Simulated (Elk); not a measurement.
# NaVS2: which magnetic order is lowest

Does NaVS2 prefer parallel or opposed moments, or none?

Program: Elk 11.2.3 (patched build). Level of theory: LDA (Perdew-Wang) with U = 4.10 eV, J = 0.90 eV on V d; all-electron APW+lo, Dirac cores, scalar-relativistic bands. Results are calculated unless marked as measured.

## Step 1: The starting structure

The structure is trigonal, space group R-3m (No. 166). The conventional cell has a = 3.599 Å, b = 3.599 Å, c = 19.383 Å, α = 90.00°, β = 90.00°, γ = 120.00°. Nearest to Na lie 6 S at 2.81 Å. Nearest to V lie 6 S at 2.47 Å. Nearest to S lie 3 V at 2.47 Å and 3 Na at 2.81 Å. Farther neighbours and most contacts between anions are not listed.

Structure file:

```cif
data_structure
_symmetry_space_group_name_H-M 'P 1'
_symmetry_Int_Tables_number 1
_cell_length_a 6.7869
_cell_length_b 6.7869
_cell_length_c 6.7869
_cell_angle_alpha 30.747
_cell_angle_beta 30.747
_cell_angle_gamma 30.747
_cell_volume 72.46
loop_
_atom_site_label
_atom_site_type_symbol
_atom_site_fract_x
_atom_site_fract_y
_atom_site_fract_z
_atom_site_occupancy
Na1 Na 0.50000 0.50000 0.50000 1
V2 V 0.00000 0.00000 0.00000 1
S3 S 0.26438 0.26438 0.26438 1
S4 S 0.73562 0.73562 0.73562 1
```

The cell comes from a database of computed structures and need not be the stable phase.

The settings of this session are not all sound (see the inputs), so it shows what such settings give, not the properties of the crystal.

## Step 2: Run 1 (ferro +)

The parallel start comes first: it fits the smallest cell, keeps the most symmetry and shows whether parallel moments form. A Hubbard U of customary size acts on the open shell; it was not fitted to this crystal.

The last three numbers of an atom's line are a seed field in its sphere. It points against the wanted moment and shrinks by the factor reducebf each loop.

File elk.in:

```
tasks
  0
  33
  73

xctype
  3

rgkmax
  7.0

nempty
  3

swidth
  0.003

reducebf
  0.6

epsengy
  1e-05

maxscl
  100

lmaxi
  2

spincore
  .true.

spinpol
  .true.

sppath
  './'

avec
  3.40018612542 1.96309837479 12.20962385526
  -3.40018612542 1.96309837479 12.20962385526
  0.00000000000 -3.92619674958 12.20962385526

atoms
  3
  'Na.in'
  1
  0.5000000000 0.5000000000 0.5000000000   0.000000 0.000000 0.000000
  'V.in'
  1
  0.0000000000 0.0000000000 0.0000000000   0.000000 0.000000 -0.200000
  'S.in'
  2
  0.2643788700 0.2643788700 0.2643788700   0.000000 0.000000 0.000000
  0.7356211300 0.7356211300 0.7356211300   0.000000 0.000000 0.000000

ngridk
  6 6 6

dft+u
  1 1
  2 2 0.150672 0.033074

plot3d
  0 0 0
  1 0 0
  0 1 0
  0 0 1
  34 34 34
```

Launch:

```
$ OMP_NUM_THREADS=2 elk
```

Numbers of over 12 decimals in the logs are rounded to 6 here.

The program printed:

```text
Warning(init1): few empty states an atom for a second variation :    3.000000000
 they are its basis, with spin, DFT+U, afieldc (12 by default), in Hartree-Fock and RDMFT; 30 and more for pressures
Warning(gndstate): forces or DFT+U at lmaxo under 8 : 6
  [figures from our tests cut]: type lmaxo 8 and lmaxapw 10

--- INFO.OUT ---
┌─────────────────────────┐
│ Elk code version 11.2.3 │
└─────────────────────────┘

All units are atomic (Hartree, Bohr, etc.)

┌─────────────────────────────────────────────────┐
│ Ground-state run starting from atomic densities │
└─────────────────────────────────────────────────┘

Lattice vectors :
   3.400186125       1.963098375       12.20962386
  -3.400186125       1.963098375       12.20962386
   0.000000000      -3.926196750       12.20962386

Reciprocal lattice vectors :
  0.9239472599      0.5334411992      0.1715364148
 -0.9239472599      0.5334411992      0.1715364148
 -0.1435882863E-16  -1.066882398      0.1715364148

Unit cell volume      :    488.9880991
Brillouin zone volume :   0.5072724958

Muffin-tin inner radius fraction :   0.1000000000E-01

Nuclei treated as point charges

Species : 1 (Na)
 parameters loaded from : Na.in
 name : sodium
 nuclear charge    :   -11.00000000
 electronic charge :    11.00000000
 atomic mass :    41907.78703
 muffin-tin radius :    2.200000000
 number of radial points in muffin-tin :    397
 inner part over the whole radius :   0.9883648912E-02
 number on inner part of muffin-tin    :    276
 approximate nuclear radius :   0.5574345702E-04
 number of mesh points to nuclear radius :    120
 atomic positions (lattice), magnetic fields (Cartesian) :
  1 :   0.00000000  0.00000000  0.00000000    0.00000000  0.00000000  0.00000000

Species : 2 (V)
 parameters loaded from : V.in
 name : vanadium
 nuclear charge    :   -23.00000000
 electronic charge :    23.00000000
 atomic mass :    92860.67382
 muffin-tin radius :    2.400000000
 number of radial points in muffin-tin :    497
 inner part over the whole radius :   0.9920165687E-02
 number on inner part of muffin-tin    :    350
 approximate nuclear radius :   0.6897515165E-04
 number of mesh points to nuclear radius :    164
 atomic positions (lattice), magnetic fields (Cartesian) :
  1 :   0.50000000  0.50000000  0.50000000    0.00000000  0.00000000 -0.20000000

Species : 3 (S)
 parameters loaded from : S.in
 name : sulphur
 nuclear charge    :   -16.00000000
 electronic charge :    16.00000000
 atomic mass :    58450.91931
 muffin-tin radius :    2.200000000
 number of radial points in muffin-tin :    397
 inner part over the whole radius :   0.9701357800E-02
 number on inner part of muffin-tin    :    277
 approximate nuclear radius :   0.6195814986E-04
 number of mesh points to nuclear radius :    126
 atomic positions (lattice), magnetic fields (Cartesian) :
  1 :  -0.23562113 -0.23562113 -0.23562113    0.00000000  0.00000000  0.00000000
  2 :   0.23562113  0.23562113  0.23562113    0.00000000  0.00000000  0.00000000

Total number of atoms per unit cell :    4
Total muffin-tin volume :    191.7125501
 ratio of muffin-tin to unit cell volume :   0.3920597463

Spin treatment :
 spin-polarised
 spin-polarised core states
 global magnetic field (Cartesian) :    0.000000000       0.000000000       0.000000000
 collinear magnetisation in z-direction

Number of Bravais lattice symmetries :   12
Number of crystal symmetries         :   12
Crystal has inversion symmetry
Real symmetric eigensolver will be used

k-point grid :      6     6     6
k-point offset :    0.000000000       0.000000000       0.000000000
k-point set is reduced with full crystal symmetry group
Total number of k-points :       32

Muffin-tin radius times maximum |G+k| :    7.000000000
 using average radius
Maximum |G+k| for APW functions       :    3.111111111
Maximum (1/2)|G+k|²                   :    4.839506173
Maximum |G| for potential and density :    12.00000000
Constant for pseudocharge density :    7
 order of it for each species :   14  14  14
 order of it for pair densities of each species (exact exchange by exxq0 0: 14) :    9  11   9
Radial integration step length :    1

G-vector grid sizes :     49    49    49
Number of G-vectors :    14243

Maximum angular momentum used for
 APW functions            :    8
 outer part of muffin-tin :    6
 inner part of muffin-tin :    2

Total nuclear charge    :   -66.00000000
Total core charge       :    32.00000000
Total valence charge    :    34.00000000
Total excess charge     :    0.000000000
Total electronic charge :    66.00000000

Effective Wigner radius, rₛ :    1.209359020

Number of empty states         :     12
Total number of valence states :     60
Total number of core states    :     32

Third-order local-orbitals added for an l without core states : T
Total number of local-orbitals :     39

Exchange-correlation functional :      3     0     0
 Perdew-Wang/Ceperley-Alder, Phys. Rev. B 45, 13244 (1992)
 gradient requirement :    0
 local density approximation (LDA)

DFT+U calculation
 fully localised limit (FLL)
 see Phys. Rev. B 52, R5467 (1995)
 species : 2 (V), l = 2, U =   0.15067200, J =   0.03307400

Smearing type :    3
 Fermi-Dirac
Smearing width :   0.3000000000E-02
Effective electronic temperature (K) :    947.3250744

Mixing type :    3
 Broyden mixing, J. Phys. A: Math. Gen. 17, L317 (1984)

Kohn-Sham potential initialised from atomic data

┌──────────────────────────────┐
│ Self-consistent loop started │
└──────────────────────────────┘

┌─────────────────┐
│ Loop number : 1 │
└─────────────────┘

Energies :
 Fermi                       :     0.85039709465289E-01
 sum of occupied eigenvalues :     -1088.6446105591
 electron kinetic            :      1915.8052735314
 core electron kinetic       :      1756.0691287991
 Coulomb                     :     -3715.6398011013
 Coulomb potential           :     -2859.6501819304
 nuclear-nuclear             :     -299.09868625166
 electron-nuclear            :     -3981.6458859261
 Hartree                     :      565.10477107647
 Madelung                    :     -2285.8147101361
 xc potential                :     -144.72956842662
 xc effective B-field        :    -0.59432271192604E-01
 external B-field            :      0.000000
 exchange                    :     -100.71441066431
 correlation                 :     -5.220698
 DFT+U                       :     0.72724024239188E-01
 electron entropic           :    -0.30050158730272E-02
 total energy                :     -1905.6999173441
 (external B-field energy excluded from total)

Density of states at Fermi energy :    108.8473039
 (states/Hartree/unit cell)

Estimated indirect band gap :   0.1177099135E-02
[...]
error                       :   0.1536041884E-02

Moments :
 interstitial                :   0.2276402953
 muffin-tins
  species : 1 (Na)
   atom 1                    :  -0.5996914322E-03
  species : 2 (V)
   atom 1                    :    1.801956731
  species : 3 (S)
   atom 1                    :  -0.1836161815E-01
   atom 2                    :  -0.1836161815E-01
 total in muffin-tins        :    1.764633803
 total moment                :    1.992274099

┌─────────────────┐
│ Loop number : 2 │
└─────────────────┘

Energies :
 Fermi                       :     0.77562512161030E-01
 sum of occupied eigenvalues :     -1088.5852596163
 electron kinetic            :      1915.6693392419
 core electron kinetic       :      1756.0948358567
 Coulomb                     :     -3715.4547642884
 Coulomb potential           :     -2860.5942482073
 nuclear-nuclear             :     -299.09868625166
 electron-nuclear            :     -3980.3140780124
 Hartree                     :      563.95799997564
 Madelung                    :     -2285.1576401847
 xc potential                :     -143.59169775852
 xc effective B-field        :    -0.65215803891099E-01
 external B-field            :      0.000000
 exchange                    :     -100.68745693075
 correlation                 :     -5.218858
 DFT+U                       :     0.76032587428295E-01
 electron entropic           :    -0.23902703175059E-02
 total energy                :     -1905.6180973839
 (external B-field energy excluded from total)

Density of states at Fermi energy :    83.36138109
 (states/Hartree/unit cell)

Estimated indirect band gap :   0.1099456639E-02
 from k-point 25 to k-point 14
Estimated direct band gap   :   0.5979060814E-02
 at k-point 7

Charges :
 core                        :    32.00000000
 valence                     :    34.00000000
 interstitial                :    5.177273689
 muffin-tins (core leakage)
  species : 1 (Na)
   atom 1                    :    10.03994962     ( -0.1555072441E-05)
  species : 2 (V)
   atom 1                    :    21.15511217     ( -0.3557351018E-05)
  species : 3 (S)
   atom 1                    :    14.81383226     (  0.6464079205E-04)
   atom 2                    :    14.81383226     (  0.6464079205E-04)
 total in muffin-tins        :    60.82272631
 total calculated charge     :    65.99850322
 total charge                :    66.00000000
 error                       :   0.1496779754E-02

Moments :
 interstitial                :   0.2241418905
 muffin-tins
  species : 1 (Na)
   atom 1                    :  -0.1716316948E-02
  species : 2 (V)
   atom 1                    :    1.829988125
  species : 3 (S)
   atom 1                    :  -0.2608456841E-01
   atom 2                    :  -0.2608456841E-01
 total in muffin-tins        :    1.776102671
 total moment                :    2.000244562

RMS change in Kohn-Sham potential (target) :   0.1992833341     (  0.1000000000E-05)
Absolute change in total energy (target)   :   0.8181996026E-01 (  0.1000000000E-04)

[... loops 3 to 26 left out ...]

┌──────────────────┐
│ Loop number : 27 │
└──────────────────┘

Energies :
 Fermi                       :     0.168604
 sum of occupied eigenvalues :     -1082.9398687087
 electron kinetic            :      1917.1286422941
 core electron kinetic       :      1756.2246084094
 Coulomb                     :     -3716.4501942130
 Coulomb potential           :     -2859.9365840834
 nuclear-nuclear             :     -299.09868625166
 electron-nuclear            :     -3982.9536936028
 Hartree                     :      565.60218564139
 Madelung                    :     -2286.4819021713
 xc potential                :     -140.05958064568
 xc effective B-field        :    -0.72346201384827E-01
 external B-field            :      0.000000
 exchange                    :     -100.77014343477
 correlation                 :     -5.219594
 DFT+U                       :     0.109887
 electron entropic           :    -0.11603843907368E-04
 total energy                :     -1905.2014137718
 (external B-field energy excluded from total)

Density of states at Fermi energy :   0.1504328744
 (states/Hartree/unit cell)

Estimated indirect band gap :   0.3943452349E-01
 from k-point 2 to k-point 25
Estimated direct band gap   :   0.4285609114E-01
 at k-point 1

Charges :
 core                        :    32.00000000
 valence                     :    34.00000000
 interstitial                :    5.303956354
 muffin-tins (core leakage)
  species : 1 (Na)
   atom 1                    :    10.07077050     ( -0.1555072443E-05)
  species : 2 (V)
   atom 1                    :    21.43210019     ( -0.3557354949E-05)
  species : 3 (S)
   atom 1                    :    14.59658648     (  0.6442353343E-04)
   atom 2                    :    14.59658648     (  0.6442353343E-04)
 total in muffin-tins        :    60.69604365
 total calculated charge     :    65.99849447
 total charge                :    66.00000000
 error                       :   0.1505529518E-02

Moments :
 interstitial                :   0.1829448203
 muffin-tins
  species : 1 (Na)
   atom 1                    :  -0.9011943662E-03
  species : 2 (V)
   atom 1                    :    1.810187279
  species : 3 (S)
   atom 1                    :   0.4013965042E-02
   atom 2                    :   0.4013965042E-02
 total in muffin-tins        :    1.817314015
 total moment                :    2.000258835

RMS change in Kohn-Sham potential (target) :   0.7081665740E-07 (  0.1000000000E-05)
Absolute change in total energy (target)   :   0.3559893457E-05 (  0.1000000000E-04)

Convergence targets achieved

┌──────────────────┐
│ Loop number : 28 │
└──────────────────┘

Energies :
 Fermi                       :     0.168605
 sum of occupied eigenvalues :     -1082.9398682527
 electron kinetic            :      1917.1286441940
 core electron kinetic       :      1756.2246090474
 Coulomb                     :     -3716.4501950467
 Coulomb potential           :     -2859.9365841711
 nuclear-nuclear             :     -299.09868625166
 electron-nuclear            :     -3982.9536951872
 Hartree                     :      565.60218639210
 Madelung                    :     -2286.4819029612
 xc potential                :     -140.05958188006
 xc effective B-field        :    -0.72346394443947E-01
 external B-field            :      0.000000
 exchange                    :     -100.77014360614
 correlation                 :     -5.219594
 DFT+U                       :     0.109887
 electron entropic           :    -0.11603689163919E-04
 total energy                :     -1905.2014128523
 (external B-field energy excluded from total)

Density of states at Fermi energy :   0.1504306196
 (states/Hartree/unit cell)

Estimated indirect band gap :   0.3943458892E-01
 from k-point 2 to k-point 25
Estimated direct band gap   :   0.4285634736E-01
 at k-point 1

Charges :
 core                        :    32.00000000
 valence                     :    34.00000000
 interstitial                :    5.303956381
 muffin-tins (core leakage)
  species : 1 (Na)
   atom 1                    :    10.07077050     ( -0.1555072449E-05)
  species : 2 (V)
   atom 1                    :    21.43210009     ( -0.3557354610E-05)
  species : 3 (S)
   atom 1                    :    14.59658651     (  0.6442353156E-04)
   atom 2                    :    14.59658651     (  0.6442353156E-04)
 total in muffin-tins        :    60.69604362
 total calculated charge     :    65.99849447
 total charge                :    66.00000000
 error                       :   0.1505529550E-02

Moments :
 interstitial                :   0.1829441700
 muffin-tins
  species : 1 (Na)
   atom 1                    :  -0.9012219594E-03
  species : 2 (V)
   atom 1                    :    1.810191185
  species : 3 (S)
   atom 1                    :   0.4012348523E-02
   atom 2                    :   0.4012348523E-02
 total in muffin-tins        :    1.817314660
 total moment                :    2.000258830

┌──────────────────────────────┐
│ Self-consistent loop stopped │
└──────────────────────────────┘

Warning : forces or DFT+U at lmaxo under 8 : 6

Wrote STATE.OUT
```

It took 2 min on 2 threads of Arm Neoverse V1, shared host; peak memory 0.12 GiB; 3.9 min of CPU time.

Spin moment in the muffin-tin sphere by atom:

| atom | spin moment in the muffin-tin sphere (μB) |
| --- | --- |
| Na1 | 0.00 |
| V2 | 1.81 |
| S3 | 0.00 |
| S4 | 0.00 |

This step gave:

| Quantity | Value |
| --- | --- |
| density of states at the Fermi level | 0.005528 states/eV/cell |
| moment between the spheres | 0.1829 μB |
| magnetization | 2.000 μB |
| final state | ferromagnetic |

After 28 cycles the largest moment stands at 1.81 μB.

(Continued in part 2 of 2.)

[Logs and program files are shortened in this print: banners, set-up blocks, solver, clock and traceback lines can be left out without a mark of their own.]

[Logs are printed without paths, hosts, clocks, repeated set-up lines and the standing remarks that a program may print on its own settings, such as how far it seeks lower states.]

[Hosts, paths, dates, database ids (printed as entryN), source tags and the programs' standing remarks are cut or masked in the printed files.]

[Where a cell is said to come from a database of computed structures, the database is the Materials Project.]
